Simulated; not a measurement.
# Calculated records

Some values are withheld and marked by numbers in brackets.

```
! title: (AlN)3(GaN)1 [0001] superlattice, started as wurtzite: phonons and vibrational spectra
! method: DFT PBE, scalar-relativistic, plane waves, PAW
! program: unnamed code
! settings of one run: cutoff 420 eV, 9×9×2 k-mesh, fixed occupations
! cost: 4 runs, 3.6 min in all on 8 threads of Intel Xeon Platinum 8488C (Sapphire Rapids), shared host (the runs of this entry)
! notes: The structure was built from a prototype and need not be the compound’s stable phase. The program’s warnings: field response mesh resolution. With the field response the log warns that the k mesh is coarse for the force constants too, so the frequencies may not be converged. The starting cell was built on a prototype and not taken from a measurement, so the phase need not exist. Averaged over orientations, the strongest Raman line at 532 nm and 300 K is at 581 cm⁻¹, among the modes without the field; their longitudinal partners can be Raman active too. These are harmonic frequencies at zero temperature: [rest of the remark cut]
! space group after relaxation (within 0.01 Å): P3m1
! volume per atom: 10.9 Å³
! gap on the k-mesh: 3.17 eV
! highest optical mode at the zone centre (no LO-TO term): 793 cm⁻¹
! top of the zone-centre spectrum with the field: [1]
! lowest optical zone-centre mode: 131 cm⁻¹
! mean high-frequency dielectric constant: 4.86
! mean static dielectric constant: 9.26
! largest Born charge (third of the trace): 2.66 e
! imaginary modes at Γ (the only wavevector solved): none
CELL_PARAMETERS angstrom
3.15119 0.00000 0.00000
-1.57559 2.72901 0.00000
0.00000 0.00000 10.16237
ATOMIC_POSITIONS crystal
Al 0.33333 0.66667 0.00222
Al 0.66667 0.33333 0.24868
Al 0.33333 0.66667 0.49475
Ga 0.66667 0.33333 0.74943
N 0.33333 0.66667 0.19039
N 0.66667 0.33333 0.43672
N 0.33333 0.66667 0.68284
N 0.66667 0.33333 0.94496
```

Fill in the bracketed values.

[1] top of the zone-centre spectrum with the field ((AlN)3(GaN)1 [0001] superlattice, started as wurtzite): 841 cm⁻¹. With the macroscopic field of the longitudinal modes the top of the zone-centre spectrum lies at 841 cm⁻¹, against 793 cm⁻¹ without it.

[Logs are printed without paths, hosts, clocks, repeated set-up lines and the standing remarks that a program may print on its own settings, such as how far it seeks lower states.]

[Hosts, paths, dates, database ids (printed as entryN), source tags and the programs' standing remarks are cut or masked in the printed files.]
